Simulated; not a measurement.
# Minibands of CdI2/GeI2 superlattices

Wanted: band edges and complex bands along the stacking of CdI2/GeI2. The crystals are CdI2 1T layers and GeI2 1T layers, on a common net of side 4.25 Å (-0.7 % and +0.0 % against typed lattice constants near PBE's). Layer spacings come from each crystal relaxed along the normal on that net, and the joins take the mean spacing. The stacks are then relaxed. The first steps treat the bulk crystals alone.

Main program and level: unnamed code; PBE+D3(BJ) DFT, plane waves, PAW files, in the first sound run; inputs show where later runs differ.

Report form: the programs' logs are mostly left out.

## Step 1: Starting point

It takes space group P-3m1 (No. 164, trigonal). Conventional cell: a = 4.250 Å, b = 4.250 Å, c = 6.860 Å, α = 90.00°, β = 90.00°, γ = 120.00°. Nearest to I lie 3 Cd at 3.00 Å. Nearest to Cd lie 6 I at 3.00 Å. Farther neighbours and most contacts between anions are not listed.

## Step 2: Relaxing along the normal, strain -0.007, crystal CdI2 1T layers

The crystal is held to the common net and relaxed along the normal.

Contents of input.yaml:

```yaml
crystal:
  lattice:
    - [4.25, 0.0, 0.0]
    - [-2.125, 3.6806079661, 0.0]
    - [0.0, 0.0, 6.86]
  atoms:
    - { symbol: I, position: [0.3333333333, 0.6666666667, 0.0] }
    - { symbol: Cd, position: [0.0, 0.0, 0.250728863] }
    - { symbol: I, position: [0.6666666667, 0.3333333333, 0.5014577259] }
kpoints:
  mp_grid: { grid: [6, 6, 4] }
scf:
  occupations: { method: fixed }
  max_iter: 120
hamiltonian:
  xc: pbe
  dispersion: d3bj
output: {}
relax:
  f_tol: 0.01
  max_steps: 40
  cell: { fix: [a, b, angles] }
```

The run is started by

```bash
$ dft run input.yaml --threads 4 --pin off --max-ram 10240MiB --backend cpu --events-out ev --progress --plain --runs-dir out
```

The job ended after 8.4 s (4 threads of Arm Neoverse N1, shared host; peak memory 0.45 GiB).

The steps of the relaxation:

| step | energy less that of the first step (eV) | largest force component (eV/Å) | pressure (GPa) | volume (Å³) |
| --- | --- | --- | --- | --- |
| 1 | 0.0000 | 0.0495 | 0.01 | 107.31 |
| 2 | -0.0004 | 0.0514 | -0.22 | 106.74 |
| 3 | -0.0008 | 0.0042 | -0.09 | 106.80 |
| 4 | -0.0009 | 0.0005 | -0.07 | 106.69 |
| 5* | -0.0008 | 0.0005 | -0.06 | 106.69 |

Relaxation steps marked * repeat the geometry before them on a plane-wave basis chosen anew for their cell, so energy and pressure can jump there.

The run keeps the 12 symmetry operations that it works with, so distortions that break them were not tested.

| conventional cell, symmetrised | before | after | change |
| --- | --- | --- | --- |
| a (Å) | 4.250 | 4.250 | +0.0 % |
| b (Å) | 4.250 | 4.250 | +0.0 % |
| c (Å) | 6.860 | 6.820 | -0.6 % |
| volume (Å³/atom) | 35.77 | 35.56 | -0.6 % |

The atoms that moved most (Å, as changes of fractional coordinates times the final cell):

| atom | dx | dy | dz | length |
| --- | --- | --- | --- | --- |
| I1 | 0.000 | 0.000 | -0.017 | 0.017 |
| I3 | 0.000 | 0.000 | 0.017 | 0.017 |

Final coordinates:

```xyz
3
Lattice="4.2500 0.0000 0.0000 -2.1250 3.6806 0.0000 0.0000 0.0000 6.8203" Properties=species:S:1:pos:R:3 pbc="T T T"
I     0.0000    2.4537   -0.0167
Cd    0.0000    0.0000    1.7100
I     2.1250    1.2269    3.4368
```

This step gave:

| Quantity | Value |
| --- | --- |
| free energy | -23282.9888 eV |
| Fermi energy | 6.274 eV |
| pressure | -0.06471 GPa |

The relaxation ends with a largest force component of 4.6e-4 eV/Å.

## Step 3: Band edges, strain -0.007, crystal CdI2 1T layers

This step: PBE DFT, plane waves, PAW files.

The band edges of this cell are searched, off the mesh as well.

Contents of input.yaml:

```yaml
crystal:
  lattice:
    - [4.25, 0.0, 0.0]
    - [-2.125, 3.6806079661, 0.0]
    - [0.0, 0.0, 6.8202900353]
  atoms:
    - { symbol: I, position: [0.3333333333, 0.6666666667, -0.0024507837] }
    - { symbol: Cd, position: [0.0, 0.0, 0.250728863] }
    - { symbol: I, position: [0.6666666667, 0.3333333333, 0.5039085096] }
kpoints:
  mp_grid: { grid: [8, 8, 4] }
  band_path: { path: [VBM, CBM], npoints: 24 }
scf:
  occupations: { method: fixed }
  max_iter: 120
hamiltonian:
  xc: pbe
output:
  eigenvalues: true
checkpoint:
  write: CdI2.run
  compress: false
  write_wavefunctions: false
```

The job ended after 14 s (4 threads; peak memory 0.42 GiB; 51 s of CPU time).

Numbers from this step:

| Property | Result |
| --- | --- |
| free energy | -23281.9895 eV |
| Fermi energy | 6.290 eV |
| gap on the k-mesh | 2.339 eV |
| gap on path | 2.294 eV, by band count; negative where bands overlap |
| edge places on path | 0, 0.7598 1/A along the path |

Electronic bands along the path, in eV, zero at the Fermi level (highest filled level under fixed occupations); v1 is the highest filled band, c1 the lowest empty one:

| point | v4 | v3 | v2 | v1 | c1 | c2 | c3 | c4 |
| --- | --- | --- | --- | --- | --- | --- | --- | --- |
| VBM | -0.78 | -0.67 | -0.23 | 0.00 | 3.30 | 4.98 | 5.93 | 6.37 |
| halfway | -1.67 | -1.15 | -0.35 | -0.10 | 3.02 | 5.19 | 6.57 | 6.75 |
| CBM | -1.35 | -1.32 | -0.58 | -0.42 | 2.30 | 5.06 | 6.12 | 6.71 |

The searched edges give 2.29 eV, under the 2.34 eV of the mesh, which misses an edge.

## Step 4: Relaxing along the normal, strain 0, crystal GeI2 1T layers

This step: PBE+D3(BJ) DFT, plane waves, PAW files.

System of this step: GeI2. Symmetry: P-3m1, No. 164, trigonal system. The conventional cell has a = 4.250 Å, b = 4.250 Å, c = 6.840 Å, α = 90.00°, β = 90.00°, γ = 120.00°. I has 3 Ge at 3.04 Å nearest. Nearest to Ge lie 6 I at 3.04 Å. Farther neighbours and most contacts between anions are not listed.

Contents of input.yaml:

```yaml
crystal:
  lattice:
    - [4.25, 0.0, 0.0]
    - [-2.125, 3.6806079661, 0.0]
    - [0.0, 0.0, 6.84]
  atoms:
    - { symbol: I, position: [0.3333333333, 0.6666666667, 0.0] }
    - { symbol: Ge, position: [0.0, 0.0, 0.2631578947] }
    - { symbol: I, position: [0.6666666667, 0.3333333333, 0.5263157895] }
kpoints:
  mp_grid: { grid: [6, 6, 4] }
scf:
  occupations: { method: fixed }
  max_iter: 120
hamiltonian:
  xc: pbe
  dispersion: d3bj
output: {}
relax:
  f_tol: 0.01
  max_steps: 40
  cell: { fix: [a, b, angles] }
```

Elapsed: 9.8 s, on 4 threads; peak memory 0.44 GiB.

Relaxation path:

| step | energy less that of the first step (eV) | largest force component (eV/Å) | pressure (GPa) | volume (Å³) |
| --- | --- | --- | --- | --- |
| 1 | 0.0000 | 0.2793 | -1.09 | 107.00 |
| 2 | -0.0098 | 0.1661 | 0.11 | 107.75 |
| 3 | -0.0166 | 0.0057 | -0.33 | 106.92 |
| 4 | -0.0168 | 0.0049 | -0.29 | 106.59 |
| 5 | -0.0169 | 0.0005 | -0.25 | 106.39 |
| 6* | -0.0168 | 0.0005 | -0.25 | 106.39 |

Relaxation steps marked * repeat the geometry before them on a plane-wave basis chosen anew for their cell, so energy and pressure can jump there.

Forces are held to the 12 operations that the run works with; a distortion that breaks them can't arise in this run.

| conventional cell, symmetrised | before | after | change |
| --- | --- | --- | --- |
| a (Å) | 4.250 | 4.250 | +0.0 % |
| b (Å) | 4.250 | 4.250 | +0.0 % |
| c (Å) | 6.840 | 6.801 | -0.6 % |
| volume (Å³/atom) | 35.67 | 35.46 | -0.6 % |

The atoms that moved most (Å, as changes of fractional coordinates times the final cell):

| atom | dx | dy | dz | length |
| --- | --- | --- | --- | --- |
| I3 | 0.000 | 0.000 | -0.051 | 0.051 |
| I1 | 0.000 | 0.000 | 0.051 | 0.051 |

The relaxed structure:

```xyz
3
Lattice="4.2500 0.0000 0.0000 -2.1250 3.6806 0.0000 0.0000 0.0000 6.8011" Properties=species:S:1:pos:R:3 pbc="T T T"
I     0.0000    2.4537    0.0513
Ge    0.0000    0.0000    1.7898
I     2.1250    1.2269    3.5283
```

This step gave:

- free energy: -19322.7012 eV
- Fermi energy: 5.779 eV
- pressure: -0.2530 GPa

The relaxation ends with a largest force component of 5.1e-4 eV/Å.

## Step 5: The bulk crystal and its band edges, strain 0, crystal GeI2 1T layers

This step: PBE DFT, plane waves, PAW files.

The band edges of the next crystal.

Contents of input.yaml:

```yaml
crystal:
  lattice:
    - [4.25, 0.0, 0.0]
    - [-2.125, 3.6806079661, 0.0]
    - [0.0, 0.0, 6.801120668]
  atoms:
    - { symbol: I, position: [0.3333333333, 0.6666666667, 0.0075359767] }
    - { symbol: Ge, position: [0.0, 0.0, 0.2631578947] }
    - { symbol: I, position: [0.6666666667, 0.3333333333, 0.5187798127] }
kpoints:
  mp_grid: { grid: [8, 8, 4] }
  band_path: { path: [VBM, CBM], npoints: 24 }
scf:
  occupations: { method: fixed }
  max_iter: 120
hamiltonian:
  xc: pbe
output:
  eigenvalues: true
checkpoint:
  write: GeI2.run
  compress: false
  write_wavefunctions: false
```

Run time: 11 s. Hardware: 4 threads; peak memory 0.42 GiB.

Numbers from this step:

- free energy: -19321.7982 eV
- Fermi energy: 5.752 eV
- gap on the k-mesh: 1.917 eV
- gap on path: 1.890 eV, by band count; negative where bands overlap
- edge places on path: 0, 0.3729 1/A along the path

Electronic bands along the path, in eV, zero at the Fermi level (highest filled level under fixed occupations); # counts the bands kept:

| point | #4 | #5 | #6 | #7 | #8 | #9 | #10 | #11 |
| --- | --- | --- | --- | --- | --- | --- | --- | --- |
| VBM | -1.75 | -1.03 | -0.82 | 0.03 | 2.31 | 2.83 | 3.16 | 5.94 |
| halfway | -1.43 | -1.19 | -0.85 | 0.00 | 2.17 | 2.62 | 2.80 | 6.47 |
| CBM | -1.27 | -0.90 | -0.90 | 0.00 | 1.92 | 2.53 | 2.53 | 6.40 |

The searched edges give 1.89 eV, under the 1.92 eV of the mesh, which misses an edge.

## Step 6: Relaxing the interfaces, stack CdI2 3 / GeI2 12, atomic layers of each crystal 3×12

This step: PBE+D3(BJ) DFT, plane waves, PAW files.

System of this step: CdI2 (3) / GeI2 (12). The cell holds 15 atoms: 10 I, 1 Cd and 4 Ge. Cell: a = 4.250 Å, b = 4.250 Å, c = 34.025 Å, α = 90.0°, β = 90.0°, γ = 120.0°. Regions: 0: CdI2, 3 atoms (2 I and 1 Cd); 1: GeI2, 12 atoms (8 I and 4 Ge). The structure's axis is c.

The stack is relaxed at a fixed cell, since the spacings at the joins were only estimated. The total length stays as laid.

Contents of input.yaml:

```yaml
crystal:
  lattice:
    - [4.25, 0.0, 0.0]
    - [-2.125, 3.6806079661, 0.0]
    - [0.0, 0.0, 34.0247727073]
  atoms:
    - { symbol: I, position: [0.3333333333, 0.6666666667, 0.0] }
    - { symbol: Cd, position: [0.0, 0.0, 0.0507500413] }
    - { symbol: I, position: [0.6666666667, 0.3333333333, 0.1015000827] }
    - { symbol: I, position: [0.3333333333, 0.6666666667, 0.1998234793] }
    - { symbol: Ge, position: [0.0, 0.0, 0.2509190597] }
    - { symbol: I, position: [0.6666666667, 0.3333333333, 0.3020146401] }
    - { symbol: I, position: [0.3333333333, 0.6666666667, 0.3997108004] }
    - { symbol: Ge, position: [0.0, 0.0, 0.4508063808] }
    - { symbol: I, position: [0.6666666667, 0.3333333333, 0.5019019612] }
    - { symbol: I, position: [0.3333333333, 0.6666666667, 0.5995981215] }
    - { symbol: Ge, position: [0.0, 0.0, 0.6506937019] }
    - { symbol: I, position: [0.6666666667, 0.3333333333, 0.7017892823] }
    - { symbol: I, position: [0.3333333333, 0.6666666667, 0.7994854426] }
    - { symbol: Ge, position: [0.0, 0.0, 0.850581023] }
    - { symbol: I, position: [0.6666666667, 0.3333333333, 0.9016766034] }
kpoints:
  mp_grid: { grid: [8, 8, 2] }
scf:
  occupations: { method: fixed }
  max_iter: 120
hamiltonian:
  xc: pbe
  dispersion: d3bj
output:
  eigenvalues: false
  forces: true
relax:
  f_tol: 0.02
  max_steps: 40
```

Elapsed: 61 s, on 4 threads; peak memory 2.4 GiB.

Hardly anything moved in the relaxation; the energy changed by under 0.2 meV an atom.

This step gave:

```yaml
free_energy: -100573.8018 eV
fermi_energy: 5.949 eV
```

The largest force component on a free atom ends at 0.0050 eV/Å.

## Step 7: Band edges of the superlattice, atomic layers of each crystal 3×12

This step: PBE DFT, plane waves, PAW files.

The band edges of this cell are searched, off the mesh as well. The next step's energy window follows from its gap.

Changes to input.yaml since step 6:

```diff
@@ -23,2 +23,3 @@
   mp_grid: { grid: [8, 8, 2] }
+  band_path: { path: [VBM, CBM], npoints: 24 }
 scf:
@@ -28,8 +29,7 @@
   xc: pbe
-  dispersion: d3bj
 output:
-  eigenvalues: false
-  forces: true
-relax:
-  f_tol: 0.02
-  max_steps: 40
+  eigenvalues: true
+  write_potential: true
+  write_density: true
+  volumetric_format: npy
+  elf: true
```

Run time: 7.8 min. Hardware: 4 threads; peak memory 2.9 GiB.

This step gave:

```yaml
free_energy: -100569.1827 eV
gap_on_the_k_mesh: 1.919 eV
gap_on_path: 1.917 eV, by band count; negative where bands overlap
edge_places_on_path: 0, 0.2761 1/A along the path
```

The electronic bands at the labelled points (eV, zero at the Fermi level (highest filled level under fixed occupations); v1 is the highest filled band, c1 the lowest empty one):

| point | v4 | v3 | v2 | v1 | c1 | c2 | c3 | c4 |
| --- | --- | --- | --- | --- | --- | --- | --- | --- |
| VBM | -0.21 | -0.15 | -0.07 | 0.00 | 2.32 | 2.37 | 2.56 | 2.66 |
| halfway | -0.41 | -0.18 | -0.11 | -0.01 | 2.18 | 2.20 | 2.31 | 2.35 |
| CBM | -0.55 | -0.36 | -0.26 | -0.04 | 1.92 | 2.01 | 2.05 | 2.17 |

ELF in the ca plane at fractional y = 0.000, with atoms of Cd and Ge within 0.2 Å of it. It is the smooth field of the valence electrons, not physical close to the nuclei.

Ten even steps from '0' (0.00) to '9' (0.83), each cell a mean:
```
01358863110000000001352013430000000000144201
11135532111100000111345445421110000011134444
53212212355420002454334444334542001345433444
87421124788751015787642222478874102688763222
88631136888862027888862113688885103788875201
88731137888862027888862013788886103788885201
88631125888851026888752113588885102788874211
75311113577631014676533333356763001467643333
32123321233210001232344554322321000123234555
11246652110000000001344224421000000000135322
01369963100000000001352103530000000000144110
```
Columns run along c (16.0 Å, from fractional 0.00 to 0.47 of the cell), rows up along a (4.3 Å). Atoms in or near the plane, at fractional coordinates: Cd at (0.05, 0.00), Ge at (0.25, 0.00), Ge at (0.45, 0.00).

Valence density in the ca plane at fractional y = 0.000, with atoms of Cd and Ge within 0.2 Å of it. It is the smooth field of the valence electrons, not physical close to the nuclei.

Values in e/Å³, 6 rows by 16 columns, each cell a mean:
```
 0  7  3  0  0  0  0  0  7  1  0  0  0  0  0  8
 0  0  0  0  0  0  0  0  0  0  0  0  0  0  0  0
 0  0  0  0  0  0  0  0  0  0  0  0  0  0  0  0
 0  0  0  0  0  0  0  0  0  0  0  0  0  0  0  0
 0  1  1  0  0  0  0  0  0  0  0  0  0  0  0  1
 0 11  5  0  0  0  0  0 15  1  0  0  0  0  0 15
```
Columns run along c (16.0 Å, from fractional 0.00 to 0.47 of the cell), rows up along a (4.3 Å). Atoms in or near the plane, at fractional coordinates: Cd at (0.05, 0.00), Ge at (0.25, 0.00), Ge at (0.45, 0.00).

Electrostatic potential energy in the ca plane at fractional y = 0.000, with atoms of Cd and Ge within 0.2 Å of it. With pseudopotentials it is smooth inside the atoms' cores, unlike the true potential.

Ten even steps from '0' (-27 eV) to '9' (11 eV), each cell a mean:
```
98520025899999999999840001589999999999973000
98742247899999999999873114799999999999986312
99876678999999999999987778899999999999998767
89998899988999999988999999998999999998899999
88999999888899999888899999988899999988889999
78999999888899999888899999987889999988889999
88999999888999999988899999988899999988889999
99988888999999999999998888999999999999998888
99864468999999999999986446899999999999987544
98631125899999999999861002689999999999984100
98410014899999999999840000589999999999972000
```
Columns run along c (16.0 Å, from fractional 0.00 to 0.47 of the cell; values clipped at the 3rd and 97th percentile), rows up along a (4.3 Å). Atoms in or near the plane, at fractional coordinates: Cd at (0.05, 0.00), Ge at (0.25, 0.00), Ge at (0.45, 0.00).

The searched edges give 1.92 eV, against 1.92 eV on the mesh.

## Step 8: Minibands and complex bands along the stacking, atomic layers of each crystal 3×12, gap between the searched band edges 1.91714 eV

This step: PBE DFT, plane waves, PAW files; complex bands by layer matching along the plane's normal.

The whole cell is now the period, so open channels are minibands and Im kz is the decay through the stack.

Changes to input.yaml since step 7:

```diff
@@ -23,3 +23,2 @@
   mp_grid: { grid: [8, 8, 2] }
-  band_path: { path: [VBM, CBM], npoints: 24 }
 scf:
@@ -31,5 +30,6 @@
   eigenvalues: true
-  write_potential: true
-  write_density: true
-  volumetric_format: npy
-  elf: true
+  transmission:
+    leads: [[0, 0]]
+    kpoints: [[0.0, 0.0], [0.1615, -0.1615]]
+    e_range: [-1.5, 3.42]
+    de: 0.07
```

Elapsed: 90 s, on 4 threads; peak memory 2.4 GiB.

This step gave:

* decay constant at the filling level, zone centre: 0.2873 Å⁻¹
* decay constant at the filling level, slowest listed point: 0.2873 Å⁻¹

Lower lead, k parallel (0, 0); values up to 0.5297 1/Å, a degenerate pair printed once or twice; energies at which all values exceed this have no row. Im kz of the slowest decaying states against energy, zero at the highest filled level on the SCF mesh:

| energy (eV) | decay 1 (Å⁻¹) | decay 2 (Å⁻¹) |
| --- | --- | --- |
| -1.50 | - | - |
| -1.36 | 0.0196 | 0.400 |
| -1.15 | 0.139 | - |
| -1.01 | 0.0525 | - |
| -0.80 | 0.182 | - |
| -0.66 | 0.305 | - |
| -0.52 | 0.332 | - |
| -0.31 | 0.0230 | 0.449 |
| -0.17 | 0.486 | - |
| -0.03 | 0.0421 | 0.512 |
| 0.04 | 0.109 | 0.522 |
| 0.18 | 0.171 | - |
| 0.39 | 0.225 | - |
| 0.53 | 0.250 | - |
| 0.67 | 0.268 | - |
| 0.88 | 0.284 | - |
| 1.02 | 0.289 | - |
| 1.23 | 0.284 | - |
| 1.37 | 0.273 | - |
| 1.51 | 0.253 | 0.521 |
| 1.72 | 0.198 | 0.497 |
| 1.86 | 0.118 | 0.476 |
| 2.07 | 0.436 | - |
| 2.21 | 0.0991 | 0.399 |
| 2.42 | 0.189 | 0.307 |
| 2.56 | 0.140 | 0.200 |
| 2.70 | 0.112 | 0.184 |
| 2.91 | 0.269 | 0.337 |
| 3.05 | 0.293 | 0.379 |
| 3.26 | 0.316 | 0.418 |
| 3.40 | 0.326 | 0.435 |

Lower lead, k parallel (0.1615, -0.1615); values up to 0.5297 1/Å, a degenerate pair printed once or twice; energies at which all values exceed this have no row. The Im kz of the slowest decaying states by energy, zero at the highest filled level on the SCF mesh:

| energy (eV) | decay 1 (Å⁻¹) | decay 2 (Å⁻¹) | decay 3 (Å⁻¹) |
| --- | --- | --- | --- |
| -1.50 | 0.201 | 0.210 | - |
| -1.36 | 0.0282 | 0.215 | 0.222 |
| -1.15 | 0.109 | 0.238 | - |
| -1.01 | 0.0546 | 0.271 | - |
| -0.80 | 0.0249 | 0.0614 | 0.286 |
| -0.66 | 0.0695 | 0.197 | 0.282 |
| -0.52 | 0.125 | 0.233 | 0.267 |
| -0.31 | 0.162 | 0.205 | 0.352 |
| -0.17 | 0.0886 | 0.181 | 0.393 |
| -0.03 | 0.0921 | 0.213 | 0.424 |
| 0.04 | 0.134 | 0.242 | 0.437 |
| 0.18 | 0.212 | 0.279 | 0.458 |
| 0.39 | 0.269 | 0.307 | 0.481 |
| 0.53 | 0.294 | 0.318 | 0.492 |
| 0.67 | 0.305 | 0.333 | 0.500 |
| 0.88 | 0.312 | 0.354 | 0.507 |
| 1.02 | 0.309 | 0.368 | 0.509 |
| 1.23 | 0.297 | 0.386 | 0.508 |
| 1.37 | 0.286 | 0.395 | 0.505 |
| 1.51 | 0.274 | 0.400 | 0.499 |
| 1.72 | 0.250 | 0.401 | 0.486 |
| 1.86 | 0.227 | 0.398 | 0.475 |
| 2.07 | 0.177 | 0.388 | 0.451 |
| 2.21 | 0.114 | 0.378 | 0.431 |
| 2.42 | 0.354 | 0.389 | - |
| 2.56 | 0.330 | 0.348 | - |
| 2.70 | 0.0531 | 0.284 | 0.297 |
| 2.91 | 0.121 | 0.125 | 0.182 |
| 3.05 | 0.0364 | 0.204 | 0.246 |
| 3.26 | 0.0595 | 0.314 | 0.328 |
| 3.40 | 0.175 | 0.337 | 0.365 |

At the listed wavevectors the last open channel is at -0.17 eV and the next at +1.93 eV on the grid. At +0.95 eV, the grid energy nearest the filling level (the middle of the gap on the SCF mesh), the slowest state at the listed wavevectors decays with κ = 0.287 Å⁻¹, its amplitude falling by e over 3.5 Å.

(Part 1 of 2 ends here.)

[Logs are printed without paths, hosts, clocks, repeated set-up lines and the standing remarks that a program may print on its own settings, such as how far it seeks lower states.]

[Hosts, paths, dates, database ids (printed as entryN), source tags and the programs' standing remarks are cut or masked in the printed files.]
